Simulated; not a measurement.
## Simulated STM of 1T-PbSTe, 2 layers, AA

Wanted: filled- and empty-state images of 1T-PbSTe, 2 layers, AA.

Method: plane-wave DFT, PBE-D3(BJ), built-in PAW, in the first sound run; inputs show where later runs differ.

Most raw output is cut from this account.

**1. Starting point**

The cell holds 6 atoms: 2 Te, 2 Pb and 2 S. Cell: a = 3.646 Å, b = 3.646 Å, c = 48.615 Å, α = 90.0°, β = 90.0°, γ = 120.0°. Vacuum lies along c.

**2. Relaxation**

The starting cell is a guess, so the in-plane lattice and the atoms are relaxed first, with the slab cut off from its images along the normal.

File input.yaml:

```yaml
crystal:
  lattice:
    - [3.645692, 0.0, 0.0]
    - [-1.822846, 3.1572618864, 0.0]
    - [0.0, 0.0, 48.615463082]
  atoms:
    - { symbol: Te, position: [0.6666666667, 0.3333333333, 0.4093347824] }
    - { symbol: Pb, position: [0.0, 0.0, 0.4445769103] }
    - { symbol: S, position: [0.3333333333, 0.6666666667, 0.4676029004] }
    - { symbol: Te, position: [0.6666666667, 0.3333333333, 0.5323970996] }
    - { symbol: Pb, position: [0.0, 0.0, 0.5676392276] }
    - { symbol: S, position: [0.3333333333, 0.6666666667, 0.5906652176] }
  periodic: [true, true, false]
kpoints:
  mp_grid: { grid: [9, 9, 1] }
hamiltonian:
  xc: pbe
  dispersion: d3bj
scf:
  occupations: { method: fermi_dirac, width: 0.05 }
  convergence: { dr2_threshold: 1.0e-09 }
relax:
  f_tol: 0.015
  max_steps: 90
  cell: {}
output:
  write_potential: true
  write_density: true
  volumetric_format: npy
```

The run is started by

```bash
> dft run input.yaml --threads 2 --pin off --max-ram 3072MiB --backend cpu --events-out ev --progress --plain --runs-dir out
```

It took 7.1 min on 2 threads of Arm Neoverse N1, shared host; peak memory 0.84 GiB.

The steps of the relaxation:

| step | energy less that of the first step (eV) | largest force component (eV/Å) | volume (Å³) |
| --- | --- | --- | --- |
| 1 | 0.0000 | 6.0029 | 559.58 |
| 2 | -3.7279 | 3.0998 | 577.13 |
| 3 | -5.1983 | 1.2630 | 594.88 |
| 4 | -5.6758 | 0.6045 | 609.85 |
| 5 | -5.8103 | 0.2315 | 620.51 |
| 6 | -5.8338 | 0.0982 | 618.41 |
| 7 | -5.8454 | 0.0637 | 609.79 |
| 8 | -5.8564 | 0.1216 | 590.56 |
| 9 | -5.8582 | 0.0592 | 591.11 |
| 10 | -5.8599 | 0.0579 | 584.97 |
| 11 | -5.8608 | 0.0217 | 588.51 |
| 12 | -5.8608 | 0.0144 | 588.59 |
| 13* | -5.8619 | 0.0144 | 588.59 |

Relaxation steps marked * repeat the geometry before them on a plane-wave basis chosen anew for their cell, so energy and pressure can jump there.

The run keeps the 6 symmetry operations that it works with, so distortions that break them were not tested.

```csv
cell as run,before,after,change
a (Å),3.646,3.739,+2.6 %
b (Å),3.646,3.739,+2.6 %
```

The atoms that moved most (Å, along periodic axes as changes of fractional coordinates times the final cell, across vacuum about the mean position):

| atom | dx | dy | dz | length |
| --- | --- | --- | --- | --- |
| Te1 | 0.000 | 0.000 | -0.993 | 0.993 |
| S6 | 0.000 | 0.000 | 0.899 | 0.899 |
| Te4 | 0.000 | 0.000 | -0.543 | 0.543 |
| Pb5 | 0.000 | 0.000 | 0.460 | 0.460 |
| S3 | 0.000 | 0.000 | 0.393 | 0.393 |
| Pb2 | 0.000 | 0.000 | -0.216 | 0.216 |

Final coordinates:

```xyz
6
Lattice="3.7390 0.0000 0.0000 -1.8695 3.2381 0.0000 0.0000 0.0000 48.6155" Properties=species:S:1:pos:R:3
Te    1.8695    1.0794   18.9074
Pb    0.0000    0.0000   21.3971
S     0.0000    2.1587   23.1254
Te    1.8695    1.0794   25.3398
Pb    0.0000    0.0000   28.0563
S     0.0000    2.1587   29.6143
```

Numbers from this step:

| Property | Result |
| --- | --- |
| energy at zero smearing | -39578.5260 eV |

The lattice constant a goes from 3.646 to 3.739 Å.

**3. Band densities for the images**

This step: plane-wave DFT, PBE-D3(BJ), built-in PAW; Tersoff-Hamann images.

In the Tersoff-Hamann model the current follows the density of the states between the Fermi level and the bias, at the tip's place. That density is a faint tail, so the mesh is dense, empty bands are added and converged tightly, and narrow windows give the spectrum.

The cell differs from the one that the last finished run ended in (c 48.615 → 27.707 Å).

File input.yaml:

```yaml
crystal:
  lattice:
    - [3.7389861871, 0.0, 0.0]
    - [-1.8694930936, 3.2380570224, 0.0]
    - [0.0, 0.0, 27.7068528792]
  atoms:
    - { symbol: Te, position: [0.6666666667, 0.3333333333, 0.3067833087] }
    - { symbol: Pb, position: [0.0, 0.0, 0.3966414033] }
    - { symbol: S, position: [0.3333333333, 0.6666666667, 0.4590194609] }
    - { symbol: Te, position: [0.6666666667, 0.3333333333, 0.5389432848] }
    - { symbol: Pb, position: [0.0, 0.0, 0.6369852834] }
    - { symbol: S, position: [0.3333333333, 0.6666666667, 0.6932166913] }
kpoints:
  mp_grid: { grid: [18, 18, 1] }
hamiltonian:
  xc: pbe
  dispersion: d3bj
scf:
  occupations: { method: fermi_dirac, width: 0.05 }
  convergence: { dr2_threshold: 1.0e-09 }
  n_extra_bands: 13
efield:
  axis: 3
  dipole_correction: true
  ramp_position: 0.97
  ramp_width: 0.06
output:
  band_densities:
    - { e_range: [-0.8, 0] }
    - { e_range: [-2.0, 0] }
    - { e_range: [-3.0, 0] }
    - { e_range: [0, 0.8] }
    - { e_range: [0, 2.0] }
    - { e_range: [0, 3.0] }
    - { e_range: [-3.0, -2.8] }
    - { e_range: [-2.8, -2.6] }
    - { e_range: [-2.6, -2.4] }
    - { e_range: [-2.4, -2.2] }
    - { e_range: [-2.2, -2.0] }
    - { e_range: [-2.0, -1.8] }
    - { e_range: [-1.8, -1.6] }
    - { e_range: [-1.6, -1.4] }
    - { e_range: [-1.4, -1.2] }
    - { e_range: [-1.2, -1.0] }
    - { e_range: [-1.0, -0.8] }
    - { e_range: [-0.8, -0.6] }
    - { e_range: [-0.6, -0.4] }
    - { e_range: [-0.4, -0.2] }
    - { e_range: [-0.2, 0.0] }
    - { e_range: [0.0, 0.2] }
    - { e_range: [0.2, 0.4] }
    - { e_range: [0.4, 0.6] }
    - { e_range: [0.6, 0.8] }
    - { e_range: [0.8, 1.0] }
    - { e_range: [1.0, 1.2] }
    - { e_range: [1.2, 1.4] }
    - { e_range: [1.4, 1.6] }
    - { e_range: [1.6, 1.8] }
    - { e_range: [1.8, 2.0] }
    - { e_range: [2.0, 2.2] }
    - { e_range: [2.2, 2.4] }
    - { e_range: [2.4, 2.6] }
    - { e_range: [2.6, 2.8] }
    - { e_range: [2.8, 3.0] }
  band_residual_tolerance: 0.0001
  dos: { projected: true, e_range: [-5, 4] }
  write_potential: true
  write_density: true
  volumetric_format: npy
```

It took 84 s on 2 threads; peak memory 0.95 GiB.

This step gave:

```yaml
energy_at_zero_smearing: -39578.5438 eV
work_function_upper_face: 5.930 eV
work_function_lower_face: 5.114 eV
dipole_along_the_normal: -0.05463 e·Å
decay_constant_at_minus_0p8_v: 1.399 Å⁻¹
decay_constant_at_minus_2_v: 1.442 Å⁻¹
decay_constant_at_minus_3_v: 1.486 Å⁻¹
decay_constant_at_plus_0p8_v: 1.250 Å⁻¹
decay_constant_at_plus_2_v: 1.230 Å⁻¹
decay_constant_at_plus_3_v: 1.167 Å⁻¹
step_between_the_vacuum_levels: 0.8164 eV
```

Tip height over the top atom over a1 and a2. Constant current at the density 5.922e-04 e/Å^3, sample bias +3 V.

Values in Å, 12 rows by 16 columns, each cell a mean:
```
2.30 2.34 2.41 2.47 2.52 2.57 2.60 2.61 2.61 2.59 2.55 2.50 2.44 2.38 2.33 2.30
2.36 2.43 2.50 2.57 2.62 2.66 2.68 2.68 2.67 2.63 2.59 2.52 2.45 2.38 2.33 2.32
2.43 2.51 2.59 2.65 2.69 2.72 2.73 2.72 2.69 2.65 2.59 2.51 2.43 2.36 2.33 2.36
2.50 2.57 2.65 2.70 2.73 2.75 2.75 2.72 2.68 2.62 2.55 2.46 2.38 2.33 2.35 2.40
2.54 2.61 2.68 2.72 2.74 2.74 2.73 2.69 2.64 2.56 2.47 2.38 2.32 2.31 2.36 2.44
2.56 2.62 2.67 2.70 2.71 2.70 2.67 2.62 2.55 2.46 2.37 2.29 2.25 2.29 2.37 2.46
2.55 2.60 2.64 2.66 2.65 2.63 2.59 2.51 2.44 2.34 2.25 2.20 2.21 2.28 2.38 2.46
2.51 2.55 2.58 2.58 2.56 2.52 2.47 2.39 2.31 2.23 2.17 2.16 2.20 2.28 2.37 2.44
2.46 2.48 2.49 2.48 2.45 2.41 2.36 2.29 2.24 2.19 2.17 2.19 2.23 2.29 2.36 2.41
2.39 2.40 2.39 2.38 2.36 2.33 2.31 2.29 2.27 2.26 2.26 2.27 2.29 2.31 2.34 2.36
2.32 2.32 2.32 2.33 2.34 2.35 2.37 2.38 2.38 2.38 2.38 2.37 2.35 2.34 2.33 2.32
2.29 2.30 2.33 2.37 2.41 2.45 2.48 2.50 2.51 2.50 2.48 2.45 2.41 2.37 2.32 2.30
```
Columns: a1 from 0 to 0.96; rows upwards: a2 from 0 to 0.96.

Tip height over the top atom over a1 and a2. Constant current at the density 4.038e-04 e/Å^3, sample bias -2 V.

Ten even steps from '_' (2.15 Å) to '@' (2.76 Å):
```
____..::--==++++****##########****++++==--::..____
__..::--==++****######%%%%######****++==--::..____
..::--==++****##%%%%%%%%%%%%%%##****++==--::..____
::--==++**####%%%%%%@@@@%%%%%%####**++==--::......
--==++**####%%%%@@@@@@@@@@%%%%####**++==--::....::
==++****##%%%%@@@@@@@@@@@@%%%%##****++==::::..::::
==++**##%%%%@@@@@@@@@@@@@@%%%%##**++==--::::::::--
++**##%%%%@@@@@@@@@@@@@@@@%%%%##**++==--::::::--==
++**##%%%%@@@@@@@@@@@@@@%%%%##**++==--::::::::--==
**####%%@@@@@@@@@@@@@@@@%%####**++==--::::::--==++
**##%%%%@@@@@@@@@@@@@@%%%%##**++==--::::::::--==++
**##%%%%%%@@@@@@@@%%%%%%##**++==--::......::--==++
**####%%%%%%%%%%%%%%####**++==--::........::--==++
**####%%%%%%%%%%%%####**++==--::....__....::--==++
****##############****++==--::....____....::--==++
++******####******++++==--::....______....::--==++
++++**********++++====--::....________....::--====
==++++++++++++====----::....__________....::----==
==============----::::::................::::::----
------------::::::::::::..............::::::::::::
::::::::::::::::::::::::::::::::::::::::::::::::::
..............::::::------------------::::::......
________....::::----================----::::....__
________..::::--====++++++++++++++====--::::..____
______..::--====++++************++++====--::..____
```
Columns: a1 from 0 to 0.96; rows upwards: a2 from 0 to 0.96.

Tip height over the top atom over a1 and a2. Constant current at the density 5.258e-06 e/Å^3, sample bias -2 V.

Ten even steps from '_' (3.89 Å) to '@' (4.12 Å):
```
______..::--====++++**********++++====--::..______
____..::--==++++****########****++++==--::..______
__..::--==++****####%%%%%%####****++==--::..______
..::--==++**####%%%%%%%%%%%%####**++==--::....__..
::--==++**####%%%%@@@@@@%%%%####**++==--::........
--==++**####%%@@@@@@@@@@@@%%####**++==--::......::
--==++**##%%@@@@@@@@@@@@@@%%##**++==--::::....::::
==++**##%%%%@@@@@@@@@@@@%%%%##**++==--::::::::::--
==++**##%%@@@@@@@@@@@@@@%%##**++====--::::::::--==
++**##%%%%@@@@@@@@@@@@%%%%##**++==--::::::::::--==
++**##%%%%@@@@@@@@@@%%%%##**++==----::::::::----==
++**##%%%%%%@@@@%%%%%%##**++====--::::..::::--====
++**####%%%%%%%%%%####**++++==--::::....::::--==++
++****############****++====--::::......::::--====
++++****######****++++====--::::........::::--====
==++++********++++====----::::..........::::----==
====++++++++++======----::::............::::----==
--============------::::::..............::::::----
--------------::::::::::................::::::::::
::::::::::::::::::::::::::::::::::::::::::::::::::
................::::::::::::::::::::::::::::......
________........::::::--------------::::::........
__________....::::------========------::::....____
________....::::--========++========--::::....____
________..::----====++++++++++++====----::..______
```
Columns: a1 from 0 to 0.96; rows upwards: a2 from 0 to 0.96.

Tip height over the top atom over a1 and a2. Constant current at the density 7.287e-06 e/Å^3, sample bias -3 V.

Values in Å, 12 rows by 16 columns, each cell a mean:
```
3.90 3.92 3.95 3.98 4.01 4.03 4.05 4.06 4.06 4.04 4.02 4.00 3.97 3.93 3.91 3.90
3.93 3.96 3.99 4.03 4.06 4.08 4.09 4.09 4.08 4.06 4.04 4.00 3.97 3.93 3.91 3.91
3.96 4.00 4.04 4.07 4.09 4.11 4.12 4.11 4.09 4.07 4.04 4.00 3.96 3.94 3.93 3.93
4.00 4.03 4.07 4.10 4.12 4.13 4.12 4.11 4.09 4.06 4.02 3.98 3.95 3.94 3.94 3.96
4.02 4.06 4.09 4.11 4.12 4.12 4.11 4.09 4.07 4.03 4.00 3.96 3.94 3.94 3.96 3.98
4.03 4.06 4.09 4.10 4.10 4.10 4.09 4.06 4.03 4.00 3.97 3.94 3.93 3.94 3.97 4.00
4.03 4.05 4.07 4.07 4.07 4.06 4.04 4.02 3.99 3.96 3.94 3.93 3.93 3.94 3.97 4.00
4.01 4.02 4.03 4.03 4.03 4.01 4.00 3.97 3.95 3.93 3.92 3.92 3.93 3.94 3.97 3.99
3.98 3.98 3.99 3.98 3.98 3.97 3.96 3.94 3.93 3.92 3.92 3.92 3.93 3.94 3.95 3.97
3.94 3.94 3.94 3.94 3.94 3.94 3.94 3.94 3.94 3.94 3.94 3.94 3.94 3.94 3.94 3.94
3.91 3.91 3.91 3.92 3.93 3.95 3.96 3.97 3.97 3.97 3.97 3.96 3.95 3.94 3.92 3.91
3.89 3.90 3.91 3.93 3.96 3.98 4.00 4.01 4.02 4.01 4.00 3.98 3.96 3.93 3.91 3.90
```
Columns: a1 from 0 to 0.96; rows upwards: a2 from 0 to 0.96.

Density over a1 and a2. Constant height 4 Å over the top atom, sample bias -0.8 V.

Ten even steps from '0' (1.34 × 1e-6 e/Å³) to '9' (3.05 × 1e-6 e/Å³):
```
0001123344555554433211000
0011233455666655433211000
0112344567777765443211000
1123455677887765543211000
1234567788888776543211001
2334577899998775433211111
2345678999998765432211112
3456789999998765432211122
3457789999987754332111123
4567889999887654322111223
4567889998876543321111233
4567788887765443221112234
4567777777654432211112234
4556677665544322111112234
4455565554433221111112233
3444554443332211111112233
3334443333222111111112223
2333333222211111111111222
2222222221111111111111122
1111111111111111111111111
1111111111112222221111111
0000001111222222222111100
0000001122233333322211000
0000011223334443332211000
0000112233444444332211000
```
Columns: a1 from 0 to 0.96; rows upwards: a2 from 0 to 0.96.

The local density of states 4 A over the top atom by energy, zero at the Fermi level; values in e/(Å³ eV):

| energy (eV) | mean over the cell | over S (atom 6) | over Pb (atom 5) |
| --- | --- | --- | --- |
| -2.90 | 1.1e-6 | 1.8e-6 | 8.5e-7 |
| -2.70 | 2.1e-6 | 4.0e-6 | 1.2e-6 |
| -2.50 | 1.8e-6 | 2.5e-6 | 1.4e-6 |
| -2.30 | 2.5e-6 | 3.8e-6 | 1.8e-6 |
| -2.10 | 2.7e-6 | 4.0e-6 | 1.9e-6 |
| -1.90 | 3.4e-6 | 4.9e-6 | 2.6e-6 |
| -1.70 | 1.5e-6 | 2.4e-6 | 9.1e-7 |
| -1.50 | 5.1e-6 | 6.7e-6 | 4.3e-6 |
| -1.30 | 4.0e-6 | 5.6e-6 | 3.2e-6 |
| -1.10 | 1.6e-6 | 2.3e-6 | 1.4e-6 |
| -0.90 | 8.0e-7 | 1.4e-6 | 4.9e-7 |
| -0.70 | 3.4e-6 | 5.7e-6 | 2.3e-6 |
| -0.50 | 3.5e-6 | 4.6e-6 | 3.0e-6 |
| -0.30 | 1.6e-6 | 2.9e-6 | 7.3e-7 |
| -0.10 | 1.3e-6 | 2.0e-6 | 7.4e-7 |
| 0.10 | 1.4e-6 | 2.4e-6 | 6.9e-7 |
| 0.30 | 3.2e-6 | 5.0e-6 | 2.0e-6 |
| 0.50 | 8.0e-6 | 1.0e-5 | 6.7e-6 |
| 0.70 | 3.2e-6 | 4.1e-6 | 2.7e-6 |
| 0.90 | 2.1e-6 | 2.7e-6 | 1.8e-6 |
| 1.10 | 1.8e-6 | 2.2e-6 | 1.6e-6 |
| 1.30 | 9.9e-7 | 1.1e-6 | 9.4e-7 |
| 1.50 | 0 | 0 | 0 |
| 1.70 | 0 | 0 | 0 |
| 1.90 | 1.3e-6 | 1.9e-6 | 1.9e-6 |
| 2.10 | 7.3e-6 | 1.1e-5 | 8.1e-6 |
| 2.30 | 9.4e-6 | 1.2e-5 | 8.7e-6 |
| 2.50 | 8.0e-6 | 1.2e-5 | 7.4e-6 |
| 2.70 | 2.3e-5 | 2.9e-5 | 2.2e-5 |
| 2.90 | 2.1e-5 | 2.9e-5 | 2.0e-5 |

States from -2 to 0 eV. Table of planar mean of the window's density by height over the top atom:

```
height over the top atom (Å)  planar mean of the window's density (e/Å³)
                        1.50                                     0.00746
                        1.75                                     0.00360
                        2.00                                     0.00173
                        2.25                                      8.3e-4
                        2.50                                      4.0e-4
                        2.75                                      2.0e-4
                        3.00                                      9.5e-5
                        3.25                                      4.6e-5
                        3.50                                      2.2e-5
                        3.75                                      1.1e-5
                        4.00                                      5.3e-6
                        4.25                                      2.6e-6
                        4.50                                      1.2e-6
                        4.75                                      6.1e-7
                        5.00                                      3.0e-7
                        5.25                                      1.5e-7
                        5.50                                      7.2e-8
                        5.75                                      3.5e-8
                        6.00                                      1.7e-8
                        6.25                                      8.7e-9
                        6.50                                      4.3e-9
                        6.75                                      2.2e-9
```

Projected DOS per atom over height of the atomic layer and energy from the Fermi level. Layers: Te Pb S Te Pb S from below.

Ten even steps from '_' (0.00 states/eV) to '@' (1.68 states/eV), each cell a mean:
```
__++....##::
..**....--..
..==....==::
..++..__--..
::==..__::..
____________
::__________
--__..++____
**..::%%..::
##..--@@..::
**..::##..::
##..::++..--
%%..--++::##
**::**==::%%
++..++--::@@
++::**--::%%
++::++==::##
--::++--::--
--::##++==++
::::**++....
__..--::____
__..--::____
```
Columns: height of the atomic layer (Å) from 8.5 to 19.2 (not evenly spaced); rows upwards: energy from the Fermi level (eV) from -4.97 to 3.92.

Band density in the ca plane at fractional y = 0.000, with atoms of Pb within 0.2 Å of it.

Values in Å⁻³, 6 rows by 16 columns, each cell a mean:
```
0.000 0.000 0.001 0.004 0.013 0.011 0.017 0.011 0.009 0.002 0.008 0.014 0.009 0.017 0.007 0.002
0.000 0.000 0.001 0.009 0.034 0.029 0.014 0.015 0.011 0.007 0.019 0.033 0.013 0.015 0.005 0.008
0.000 0.000 0.001 0.014 0.056 0.046 0.009 0.008 0.018 0.015 0.031 0.052 0.021 0.005 0.004 0.018
0.000 0.000 0.001 0.013 0.051 0.042 0.010 0.009 0.016 0.013 0.028 0.048 0.019 0.007 0.004 0.015
0.000 0.000 0.001 0.007 0.026 0.022 0.016 0.017 0.009 0.005 0.014 0.025 0.011 0.019 0.007 0.005
0.000 0.000 0.001 0.003 0.010 0.009 0.017 0.005 0.010 0.002 0.007 0.011 0.009 0.013 0.004 0.001
```
Columns run along c (16.0 Å, from fractional 0.14 to 0.72 of the cell), rows up along a (3.7 Å). Atoms in or near the plane, at fractional coordinates: Pb at (0.40, 0.00), Pb at (0.64, 0.00).

[end of part 1 of 2]

[Logs are printed without paths, hosts, clocks, repeated set-up lines and the standing remarks that a program may print on its own settings, such as how far it seeks lower states.]

[Hosts, paths, dates, database ids (printed as entryN), source tags and the programs' standing remarks are cut or masked in the printed files.]
